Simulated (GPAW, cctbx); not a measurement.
# NaAg3Cl4: deformation density and structure factors from DFT

Question: by how much does bonding change the structure factors of NaAg3Cl4?

The cell is our own: ordered rocksalt alloy in the eight-atom cube, 3 of 4 Na sites given to Ag. All numbers below are calculated.

**1. Relax the structure**

The density hangs on the geometry, so cell and atoms are relaxed first, with the symmetry held. The cutoff is set higher than for the density because stress converges slowly with plane waves.

Settings: GPAW 26.7.0, PBE, 650 eV, 4×4×4 k-points, Fermi–Dirac width 0.02 eV, BFGS to 0.02 eV/Å.

```text
cell
1.0
     5.640000000    0.000000000    0.000000000
     0.000000000    5.640000000    0.000000000
     0.000000000    0.000000000    5.640000000
Ag Cl Na
3 4 1
Direct
0.000000000 0.000000000 0.500000000
0.000000000 0.500000000 0.000000000
0.500000000 0.000000000 0.000000000
0.500000000 0.000000000 0.500000000
0.500000000 0.500000000 0.000000000
0.000000000 0.000000000 0.000000000
0.000000000 0.500000000 0.500000000
0.500000000 0.500000000 0.500000000
```

```console
$ OMP_NUM_THREADS=1 mpirun -n 4 gpaw python run.py > gpaw.log
```

```text
BFGS:    0      -23.330476        0.036942
BFGS:    1      -23.330534        0.036036
BFGS:    2      -23.331077        0.004381
cell  5.6249 5.6249 5.6249  90.00 90.00 90.00
volume 177.966 A^3, largest force 0.000 eV/A, largest stress 0.03 GPa
```

After 2 steps the volume has changed by -0.8 % and the energy by -0.001 eV; the largest stress left is 0.03 GPa. It took 2.1 min on 4 cores of Intel(R) Xeon(R) Processor @ 2.50GHz (Skylake/Cascade Lake) (shared host), peak memory 1.1 GiB.

Relaxed structure: Pm-3m (no. 221), a = 5.6249 Å, b = 5.6249 Å, c = 5.6249 Å, α = 90.00°, β = 90.00°, γ = 90.00°.

| atom | mult. | x | y | z |
| --- | --- | --- | --- | --- |
| Ag1 | 3 | 0 | 0 | 1/2 |
| Cl1 | 3 | 1/2 | 0 | 1/2 |
| Cl2 | 1 | 0 | 0 | 0 |
| Na1 | 1 | 1/2 | 1/2 | 1/2 |

**2. Density and charge transfer**

X-rays see the whole electron density, so the PAW density is rebuilt with its core regions. Subtracting spherical free atoms from the same code cancels the cores and leaves the deformation density Δρ, the part due to bonding.

Settings: PBE, 600 eV, 4×4×4 k-points, Fermi–Dirac width 0.02 eV; primitive cell of 8 atoms.

```console
$ OMP_NUM_THREADS=1 mpirun -n 4 gpaw python run.py > gpaw.log
```

```text
|iter:   1|       0s |  -24.000318 | -0.54 |       |
|iter:   2|       3s |  -23.879692 | -1.89 | -1.47 |
|iter:   3|       7s |  -23.312560 | -1.55 | -1.51 |
...
|iter:   7|      20s |  -23.322388c| -5.81 | -3.54 |
|iter:   8|      23s |  -23.322390c| -7.06 | -4.30c|
|iter:   9|      25s |  -23.322390c| -7.57c| -4.91c|
```

```text
grid (64, 64, 64)  electrons 220.000  moved by bonding 1.157 e
deformation density beyond 0.5 A of the nuclei: max 0.088, min -0.045 e/A^3
atom        x       y       z   Voronoi charge  moment
Ag1    0.0000  0.0000  0.5000      0.244       0.00
Ag2    0.0000  0.5000  0.0000      0.244       0.00
Ag3    0.5000  0.0000  0.0000      0.244       0.00
Cl4    0.5000  0.0000  0.5000     -0.237       0.00
Cl5    0.5000  0.5000  0.0000     -0.237       0.00
Cl6    0.0000  0.0000  0.0000     -0.204       0.00
Cl7    0.0000  0.5000  0.5000     -0.237       0.00
Na8    0.5000  0.5000  0.5000      0.181       0.00
mean inner potential of superposed free atoms 13.426 V
total magnetic moment 0.000 muB
```

Deformation density in a plane through the shortest contact of the Ag atom at the origin, in 0.01 e/Å³ (clipped at ±99); x from -1.6 to 4.4 Å, y from 2.4 down to -2.4 Å:

```text
  0   2   3   0  -1   1   3   2   0  -4   2   9   2  -4  -1   2
 -1   1   2   3   4   3   2   1  -1  -2  -4  -2  -4  -2  -1   1
 -1   0   1   2   3   2   1   0  -1  -1   0   0   0  -1  -1   0
  0  -1  -1  -1   0  -1  -1  -1   0   1   2   3   2   1   0  -1
  1  -1  -2  -4  -2  -4  -2  -1   1   2   2   3   2   2   1  -1
  2  -1  -4   2   .   2  -4  -1   2   2  -2   .  -2   2   2   0
  3   0  -2   .   .   .  -2   0   3   3   .   .   .   2   3   0
  2  -1  -4   2   .   2  -4  -1   2   2  -2   .  -2   2   2   0
  1  -1  -2  -4  -2  -4  -2  -1   1   2   2   3   2   2   1  -1
  0  -1  -1  -1   0  -1  -1  -1   0   1   2   3   2   1   0  -1
 -1   0   1   2   3   2   1   0  -1  -1   0   0   0  -1  -1   0
 -1   1   2   3   4   3   2   1  -1  -2  -4  -2  -4  -2  -1   1
  0   2   3   0  -1   1   3   2   0  -4   2   9   2  -4  -1   2
```

Atoms in or within 0.15 Å of the plane: Ag (0.0, 0.0), Cl (2.8, 0.0) Å. Dots mark points within about 0.45 Å of a nucleus; large values next to them are atomic features.

Cl gains most (-0.23 e) and Ag loses most (+0.24 e), in averages over each element's sites; Cl is the most electronegative element, but the order of the others doesn't follow electronegativity. Such charges fall far short of formal ones, since overlapping free atoms already put density on their neighbours. Along the shortest contact from the Ag atom at the map's origin, Ag–Cl at 2.81 Å, Δρ is +0.01 e/Å³ at the midpoint; the highest value on the line, +0.09, lies at the edge of the range, 0.5 Å from Ag, and is an atomic rather than a bond feature: little piles up between the atoms. At the midpoints of other shortest contacts it is +0.02 (Cl–Na, 2.81 Å) e/Å³. Point values carry grid noise of about 0.01 e/Å³. The run needed 9 iterations, 48 s.

**3. From the density to structure factors**

The Fourier components of Δρ, added to those of the free atoms, give the static X-ray structure factors; the Mott–Bethe relation turns them into the Fourier components V of the potential that fast electrons feel.

```text
static structure factors of the conventional cell: F in electrons, V (Mott-Bethe) in volts
   h  k  l      d  |F| table  |F| free   |F| DFT   change   |V| free  |V| DFT  change %
   0  1  0  5.6249    34.583    34.578    34.483   -0.095     1.158    1.236      6.7
   0  1  1  3.9774    33.202    33.169    33.137   -0.032     1.153    1.166      1.1
   1  1  1  3.2475    77.885    77.691    77.014   -0.677     1.714    1.898     10.7
   0  2  0  2.8125   177.862   177.686   178.015    0.329     8.620    8.553     -0.8
   0  2  1  2.5155    29.872    29.830    29.827   -0.003     1.006    1.006      0.1
   1  2  1  2.2964    28.998    28.963    29.011    0.048     0.956    0.949     -0.7
   0  2  2  1.9887   155.326   155.190   155.160   -0.030     6.601    6.604      0.0
   1  2  2  1.8750    26.861    26.849    26.894    0.045     0.829    0.824     -0.5
   0  3  0  1.8750    26.861    26.849    26.776   -0.073     0.829    0.835      0.8
   0  3  1  1.7787    26.273    26.268    26.241   -0.027     0.793    0.795      0.3
   1  3  1  1.6960    66.345    66.118    66.403    0.285     1.325    1.304     -1.6
   2  2  2  1.6238   140.502   140.459   140.356   -0.103     5.401    5.408      0.1
   0  3  2  1.5601    24.776    24.789    24.773   -0.015     0.703    0.704      0.1
   1  3  2  1.5033    24.349    24.367    24.379    0.012     0.677    0.676     -0.1
```

The largest X-ray change is -0.68 e on 111, 0.9 % of |F|. For electrons V goes as (Z − F)/g², so a change of F counts against Z − F, which is small at low angle and wherever the atoms' terms cancel: |V| of 111 moves by +10.7 % (1.71 to 1.90 V) against -0.9 % in |F|. The tabulated Hartree–Fock atoms differ from the free DFT atoms by up to 0.23 e, so the choice of reference atom matters too.

**4. Answer**

Bonding moves 1.16 e in the primitive cell of NaAg3Cl4 and changes the structure factors of the conventional cell in the table above by at most 0.68 e (111, 0.9 %). The shortest bond, Ag–Cl, has Δρ = +0.01 e/Å³ at its midpoint. Limits: static density, frozen cores, no spin–orbit coupling.

[Outputs are excerpts: Python notices, other lines and further rows are left out; steps that failed or that the build refused (PBEsol, TPSS) are not shown.]

[Logs are printed without paths, hosts, clocks, repeated set-up lines and the standing remarks that a program may print on its own settings, such as how far it seeks lower states.]
